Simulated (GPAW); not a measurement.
## wurtzite (ZnO)₁₋ₓ(CdO)ₓ at x = 0.875: the O K absorption edge

What does the O K edge look like in wurtzite (ZnO)₁₋ₓ(CdO)ₓ at x = 0.875?

Main program and level: GPAW 26.7.0; X-ray absorption from dipole matrix elements to empty bands, plane-wave PAW PBE.

## Step 1: Set-up

The cell holds 16 atoms: 7 Cd, 8 O and 1 Zn. Cell: a = 7.218 Å, b = 6.251 Å, c = 5.778 Å, α = 90.0°, β = 90.0°, γ = 90.0°. 16-atom wurtzite cell, 7 of 8 Zn sites taken by Cd at random, lattice constants typed for the ends and interpolated (Vegard).

As a file:

```xyz
16
Lattice="7.2175 0.0000 0.0000 0.0000 6.2505 0.0000 0.0000 0.0000 5.7784" Properties=species:S:1:pos:R:3 pbc="T T T"
Cd    7.1853    6.2422    5.7767
O     7.2119    2.0996    0.6875
Zn    7.2047    2.0897    2.8850
O     0.0165    6.2318    3.5779
Cd    1.7968    3.1241    0.0214
O     1.7912    5.2060    0.6689
Cd    1.8186    5.2027    2.9234
O     1.8149    3.1154    3.5681
Cd    3.6299    0.0070    0.0037
O     3.6073    2.0880    0.7072
Cd    3.5958    2.0865    2.8912
O     3.5781    6.2476    3.5752
Cd    5.4062    3.1150    0.0138
O     5.4071    5.1758    0.7092
Cd    5.4100    5.2129    2.8836
O     5.3923    3.1325    3.5764
```

## Step 2: Relaxation

Bond lengths around the absorber set the edge shape, so the atoms are relaxed before any spectrum.

relax.py

```python
import numpy as np
from ase import Atoms
from ase.parallel import parprint, paropen
from gpaw import GPAW, PW, FermiDirac, Mixer, MixerDif, setup_paths
from ase.optimize import BFGS

atoms = Atoms('CdOZnOCdOCdOCdOCdOCdOCdO',
    cell=[[7.2175, 0, 0],
     [0, 6.250538, 0],
     [0, 0, 5.778375]],
    scaled_positions=[[0.995538, 0.998666, 0.999709],
     [0.999231, 0.335914, 0.11898],
     [0.998229, 0.334319, 0.499268],
     [0.002288, 0.996998, 0.619193],
     [0.248947, 0.499808, 0.00371],
     [0.248181, 0.832888, 0.115759],
     [0.251966, 0.832353, 0.505918],
     [0.251458, 0.498429, 0.617499],
     [0.502926, 0.001127, 0.000632],
     [0.499805, 0.334051, 0.122388],
     [0.498211, 0.333815, 0.50035],
     [0.495747, 0.999537, 0.618716],
     [0.749035, 0.498362, 0.002383],
     [0.749165, 0.828056, 0.12274],
     [0.749561, 0.833999, 0.499026],
     [0.747119, 0.501155, 0.618926]],
    pbc=True)
atoms.calc = GPAW(legacy_gpaw=True, mode=PW(500, force_complex_dtype=True), xc='PBE', setups={},
    kpts={'size': (3, 3, 3), 'gamma': True}, occupations=FermiDirac(0.08),
    charge=0, mixer=Mixer(0.1, 5, 50), maxiter=150,
    convergence={'density': 0.0001, 'eigenstates': 1e-6}, txt='relax.txt')
steps = []
opt = BFGS(atoms, logfile='-')
opt.attach(lambda: steps.append([atoms.get_potential_energy(), float(np.linalg.norm(atoms.get_forces(), axis=1).max())]))
done = opt.run(fmax=0.05, steps=30)
out = dict(done=bool(done), steps=steps, frac=atoms.get_scaled_positions().tolist())
import json
with paropen('out.json', 'w') as f:
    json.dump(out, f)
```

Started as:

```sh
$ OMP_NUM_THREADS=1 mpirun -n 4 gpaw python relax.py
```

Numbers of over 12 decimals in the logs are rounded to 6 here.

Output:

```text
Input parameters:
  convergence: {density: 0.0001,
                eigenstates: 1e-06}
  kpts: {gamma: True,
         size: (3, 3, 3)}
  maxiter: 150
  mixer: {backend: pulay,
          beta: 0.1,
          method: separate,
          nmaxold: 5,
          weight: 50}
  mode: {ecut: 500.0,
         force_complex_dtype: True,
         name: pw}
  occupations: {fixmagmom: False,
                name: fermi-dirac,
[...]
Forces in eV/Ang:
[...]
14 Cd    0.01470   -0.01379   -0.02425
 15 O    -0.01634    0.00863   -0.00712
Step     Time          Energy          fmax
BFGS:    0 02:05:18      -62.286656        1.525989
BFGS:    1 02:05:39      -62.415228        1.385147
BFGS:    2 02:06:14      -62.840830        0.574466
BFGS:    3 02:06:41      -62.890681        0.326447
[...]
BFGS:   10 02:08:50      -62.942113        0.052351
BFGS:   11 02:09:02      -62.942374        0.049956
[key lines of the parts left out:]
Converged after 4 iterations.
Dipole moment: (1.089472, -3.000304, -3.667807) |e|*Ang
Free energy:    -62.942374
Fermi level: 3.61665
```

The job ended after 4.5 min (4 MPI ranks of Intel Xeon Platinum 8488C (Sapphire Rapids), shared host; peak memory 0.39 GiB; 18 min of CPU time).

In 11 steps the energy fell by 656 meV (energies extrapolated to zero smearing) and the largest force to 0.050 eV/Å. Atom 4 (O; the text counts from 1, the script from 0) is among those that moved most, by 0.20 Å.

## Step 3: Ground state of the crystal

A plain self-consistent run shows whether there is a gap, which decides the set-up of the core-hole run.

scf.py

```python
import numpy as np
from ase import Atoms
from ase.parallel import parprint, paropen
from gpaw import GPAW, PW, FermiDirac, Mixer, MixerDif, setup_paths
from gpaw.test import gen
setup_paths.insert(0, '.')
gen('O', name='nch1s', xcname='PBE', corehole=(1, 0, 0), write_xml=True)
from gpaw.mpi import world
world.barrier()

atoms = Atoms('CdOZnOCdOCdOCdOCdOCdOCdO',
    cell=[[7.2175, 0, 0],
     [0, 6.250538, 0],
     [0, 0, 5.778375]],
    scaled_positions=[[0.9989623, 0.0084768, 0.9990148],
     [0.9991388, 0.3325733, 0.1519428],
     [0.9991899, 0.3330399, 0.4987629],
     [0.9995976, 0.0284219, 0.6120697],
     [0.2424496, 0.4955982, 0.9992808],
     [0.2462142, 0.8315836, 0.1160152],
     [0.2424496, 0.831248, 0.5024976],
     [0.2291694, 0.4873971, 0.6104375],
     [0.4993109, 0.9989842, 0.0028964],
     [0.4991198, 0.3366945, 0.1165117],
     [0.4988952, 0.3361192, 0.5039193],
     [0.4995467, 0.9954022, 0.6151823],
     [0.7557486, 0.4948343, 0.9989486],
     [0.7520531, 0.8307176, 0.1165436],
     [0.7565421, 0.8318109, 0.5030037],
     [0.7689339, 0.4874813, 0.6103335]],
    pbc=True)
atoms.calc = calc = GPAW(legacy_gpaw=True, mode=PW(500, force_complex_dtype=True), xc='PBE', setups={1: 'nch1s'},
    kpts={'size': (3, 3, 3), 'gamma': True}, occupations=FermiDirac(0.05),
    charge=0, mixer=Mixer(0.1, 5, 50), maxiter=150,
    convergence={'density': 0.0001, 'eigenstates': 1e-6}, txt='scf.txt')
energy = atoms.get_potential_energy() + calc.get_reference_energy()
ef = calc.get_fermi_level()
out = dict(energy=energy, fermi=ef, forces=atoms.get_forces().tolist())
parprint(f'all-electron energy {energy:.4f} eV, Fermi level {ef:.4f} eV')
ev = np.array([[calc.get_eigenvalues(k, s) for k in range(len(calc.get_ibz_k_points()))] for s in range(calc.get_number_of_spins())])
out['homo'], out['lumo'], out['counts'] = ev[ev < ef].max(), ev[ev > ef].min(), sorted(set((ev < ef).sum((0, 2)).tolist()))
out['filled'] = (ev[:, 0] < ef).sum(1).tolist()
import json
with paropen('out.json', 'w') as f:
    json.dump(out, f)
```

Started as:

```sh
$ OMP_NUM_THREADS=1 mpirun -n 4 gpaw python scf.py
```

Output:

```text
Input parameters:
  convergence: {density: 0.0001,
                eigenstates: 1e-06}
  kpts: {gamma: True,
         size: (3, 3, 3)}
  maxiter: 150
  mixer: {backend: pulay,
          beta: 0.1,
          method: separate,
          nmaxold: 5,
          weight: 50}
  mode: {ecut: 500.0,
         force_complex_dtype: True,
         name: pw}
  occupations: {fixmagmom: False,
                name: fermi-dirac,
                width: 0.05}
  setups: {1: nch1s}
  xc: PBE

Initialize ...

[... PAW data sets ...]

Reference energy: -1130399.973531  # eV

Spin-paired calculation

[... convergence settings ...]
Symmetries present (total): 1
  [... symmetry matrices ...]

27 k-points: 3 x 3 x 3 Monkhorst-Pack grid
14 k-points in the irreducible part of the Brillouin zone
       k-points in crystal coordinates                weights
   0:     0.00000000    0.00000000    0.00000000          1/27
   1:     0.00000000    0.00000000    0.33333333          2/27
   2:     0.00000000    0.33333333   -0.33333333          2/27
   3:     0.00000000    0.33333333    0.00000000          2/27
   4:     0.00000000    0.33333333    0.33333333          2/27
   5:     0.33333333   -0.33333333   -0.33333333          2/27
   6:     0.33333333   -0.33333333    0.00000000          2/27
   7:     0.33333333   -0.33333333    0.33333333          2/27
   8:     0.33333333    0.00000000   -0.33333333          2/27
   9:     0.33333333    0.00000000    0.00000000          2/27
          ...
  13:     0.33333333    0.33333333    0.33333333          2/27

Wave functions: Plane wave expansion
  Cutoff energy: 500.000 eV
  Number of coefficients (min, max): 6595, 6653
  Pulay-stress correction: 0.000000 eV/Ang^3 (de/decut=0.000000)
  Using FFTW library
  Wavefunction extrapolation:
    Improved wavefunction reuse through dual PAW basis

Occupation numbers: Fermi-Dirac:
  width: 0.0500  # eV

Eigensolver
   Davidson(niter=2)

Densities:
  Coarse grid: 40*35*30 grid
  Fine grid: 80*70*60 grid
  Total Charge: 0.000000

Density mixing:
  Method: separate
  Backend: pulay
  Linear mixing parameter: 0.1
  old densities: 5
  Width of damping distribution: 1.1
  Damping of long wavelength oscillations: 50

[... Hamiltonian set-up ...]
Number of atoms: 16
Number of atomic orbitals: 104
Number of bands in calculation: 91
Number of valence electrons: 144
Bands to converge: occupied

... initialized

Initializing position-dependent things.

Density initialized from atomic densities
Creating initial wave functions:
  91 bands from LCAO basis set

Positions:
   0 Cd     7.210010    0.052985    5.772682    ( 0.0000,  0.0000,  0.0000)
   1 O      7.211284    2.078762    0.877982    ( 0.0000,  0.0000,  0.0000)
   2 Zn     7.211653    2.081679    2.882039    ( 0.0000,  0.0000,  0.0000)
   3 O      7.214596    0.177652    3.536768    ( 0.0000,  0.0000,  0.0000)
   4 Cd     1.749880    3.097755    5.774219    ( 0.0000,  0.0000,  0.0000)
   5 O      1.777051    5.197845    0.670379    ( 0.0000,  0.0000,  0.0000)
   6 Cd     1.749880    5.195747    2.903620    ( 0.0000,  0.0000,  0.0000)
[...]
13 O      5.427943    5.192432    0.673433    ( 0.0000,  0.0000,  0.0000)
  14 Cd     5.460343    5.199266    2.906544    ( 0.0000,  0.0000,  0.0000)
  15 O      5.549780    3.047020    3.526736    ( 0.0000,  0.0000,  0.0000)

Unit cell:
           periodic     x           y           z      points  spacing
  1. axis:    yes    7.217500    0.000000    0.000000    40     0.1804
  2. axis:    yes    0.000000    6.250538    0.000000    35     0.1786
  3. axis:    yes    0.000000    0.000000    5.778375    30     0.1926

  Lengths:   7.217500   6.250538   5.778375
  Angles:   90.000000  90.000000  90.000000

Effective grid spacing dv^(1/3) = 0.1838

iter:   1   -77.368274
iter:   2   -69.174109   -1.15  -0.95
iter:   3   -63.240194   -0.86  -1.07
iter:   4   -63.155787   -2.04  -1.43
iter:   5   -62.937596   -2.49  -1.61
iter:   6   -62.934360   -2.76  -2.58
iter:   7   -62.928487c  -3.51  -2.48
iter:   8   -62.933136c  -3.79  -2.87
iter:   9   -62.929375c  -4.12  -2.75
iter:  10   -62.929353c  -4.68  -3.33
iter:  11   -62.929303c  -5.12  -3.67
iter:  12   -62.929301c  -6.26c -4.16c

Converged after 12 iterations.

Dipole moment: (1.089792, -2.999459, -3.670410) |e|*Ang

Energy contributions relative to reference atoms: (reference = -1130399.973531)

Kinetic:       +165.230129
Potential:     -145.933852
External:        +0.000000
XC:             -82.583486
Entropy (-ST):   -0.010779
Local:           +0.363296
SIC:             +0.000000
--------------------------
Free energy:    -62.934691
Extrapolated:   -62.929301

Showing only first 2 kpts
 Kpt  Band  Eigenvalues  Occupancy
  0    70      3.42367    1.82698
  0    71      3.50174    1.37808
  0    72      3.50606    1.34048
  0    73      7.46065    0.00000

  1    70      3.35203    1.95580
  1    71      3.35990    1.94846
  1    72      4.94874    0.00000
  1    73      6.61394    0.00000

Fermi level: 3.54152

No gap
No difference between direct/indirect transitions

Forces in eV/Ang:
  0 Cd   -0.00444    0.01956   -0.01596
  1 O     0.00517    0.02094    0.02346
  2 Zn   -0.00897    0.00863    0.02191
  3 O    -0.00038    0.01709   -0.00146
  4 Cd    0.00104   -0.00311   -0.02003
  5 O     0.02352   -0.00822   -0.01942
  6 Cd   -0.00721    0.00398   -0.00493
[...]
13 O    -0.01945    0.01444   -0.03367
 14 Cd    0.01124   -0.02116   -0.01524
 15 O    -0.01010    0.00504   -0.00433
Scalar-relativistic atomic PBE calculation for O (Oxygen, Z=8)
Core hole in 1s state (1s occupation: 2.0)
300 radial gridpoints.
|------------------------------------------------|
|------------------------------------------------|
[... the atom generator's iteration count ...]

Energy contributions:
-------------------------
Kinetic:      +74.889487
XC:            -8.275248
Potential:   -141.614183
-------------------------
Total:        -74.999944

state      eigenvalue         ekin         rmax
-----------------------------------------------
1s^2.0 :   -18.913699    29.145489        0.129
2s^2.0 :    -0.880545     3.220963        0.871
2p^4.0 :    -0.331818     2.539146        0.819
-----------------------------------------------
(units: Bohr and Hartree)

Generating PAW setup
Kinetic energy of the core from tauc = 58.337696
Cutoffs:
rc(s)=1.300
rc(p)=1.130
rc(d)=1.170
rc(vbar)=1.300
rc(comp)=1.260
rc(nct)=1.300

Kinetic energy of the core states: 58.290978
Charge: 0.0
Core electrons: 2.0
Valence electrons: 6.0
Pseudo-core charge: 0.000736
Shape function alpha=6.299
Pseudo-electron charge 5.680117
state    eigenvalue         norm
--------------------------------
2s(2) :    -0.880545     1.081993
*s    :     0.119455
2p(4) :    -0.331818     0.878848
*p    :     0.668182
*d    :     0.000000
--------------------------------

Diagonalizing with gridspacing h=0.050

state   all-electron     PAW
-------------------------------
2s:      -0.880545    -0.881653
2p:      -0.331818    -0.335594
*d:                    0.049820
*f:                    0.077145
-------------------------------
all-electron energy -1130462.9028 eV, Fermi level 3.5415 eV
```

The job ended after 45 s (4 MPI ranks; peak memory 0.36 GiB).

The mesh shows no gap, so the system is treated as a metal and the core electron is put at the Fermi level (neutral cell).

## Step 4: Reference energy of the cell

The photon energy needs a difference of total energies, so the cell and mesh of the coming hole run are first run without a hole.

Edit scf.py of step 3 so:

```diff
@@ -32,3 +32,3 @@
 atoms.calc = calc = GPAW(legacy_gpaw=True, mode=PW(500, force_complex_dtype=True), xc='PBE', setups={1: 'nch1s'},
-    kpts={'size': (3, 3, 3), 'gamma': True}, occupations=FermiDirac(0.05),
+    kpts={'size': (3, 3, 3), 'gamma': True}, occupations=FermiDirac(0.1),
     charge=0, mixer=Mixer(0.1, 5, 50), maxiter=150,
```

Output:

```text
Input parameters:
  convergence: {density: 0.0001,
                eigenstates: 1e-06}
  kpts: {gamma: True,
         size: (3, 3, 3)}
  maxiter: 150
  mixer: {backend: pulay,
          beta: 0.1,
          method: separate,
          nmaxold: 5,
          weight: 50}
  mode: {ecut: 500.0,
         force_complex_dtype: True,
         name: pw}
  occupations: {fixmagmom: False,
                name: fermi-dirac,
[...]
2s(2) :    -0.880545     1.081993
*s    :     0.119455
2p(4) :    -0.331818     0.878848
*p    :     0.668182
*d    :     0.000000
--------------------------------

Diagonalizing with gridspacing h=0.050

state   all-electron     PAW
-------------------------------
2s:      -0.880545    -0.881653
2p:      -0.331818    -0.335594
*d:                    0.049820
*f:                    0.077145
-------------------------------
all-electron energy -1130462.9060 eV, Fermi level 3.6784 eV
[key lines of the parts left out:]
Converged after 12 iterations.
Dipole moment: (1.089857, -2.999958, -3.669361) |e|*Ang
Free energy:    -62.948261
Fermi level: 3.67839
```

Wall time 44 s (4 MPI ranks); peak memory 0.36 GiB; 2.9 min of CPU time.

Reference energy: -1130462.906 eV with the cores included.

[end of part 1 of 3]

[Banner, clock and machine lines of the logs are left out without a mark of their own.]

[Logs are printed without paths, hosts, clocks, repeated set-up lines and the standing remarks that a program may print on its own settings, such as how far it seeks lower states.]

[Hosts, paths, dates, database ids (printed as entryN), source tags and the programs' standing remarks are cut or masked in the printed files.]

[Lists of maxima count a maximum above −3 eV only where it reaches 4 % of the highest in the window and stands out from its surroundings by 2 % of it (1.5 % where it reaches 55 %); shoulders and weaker maxima are passed over, and of the rest the first, up to two pre-edge ones and the few strongest are named.]
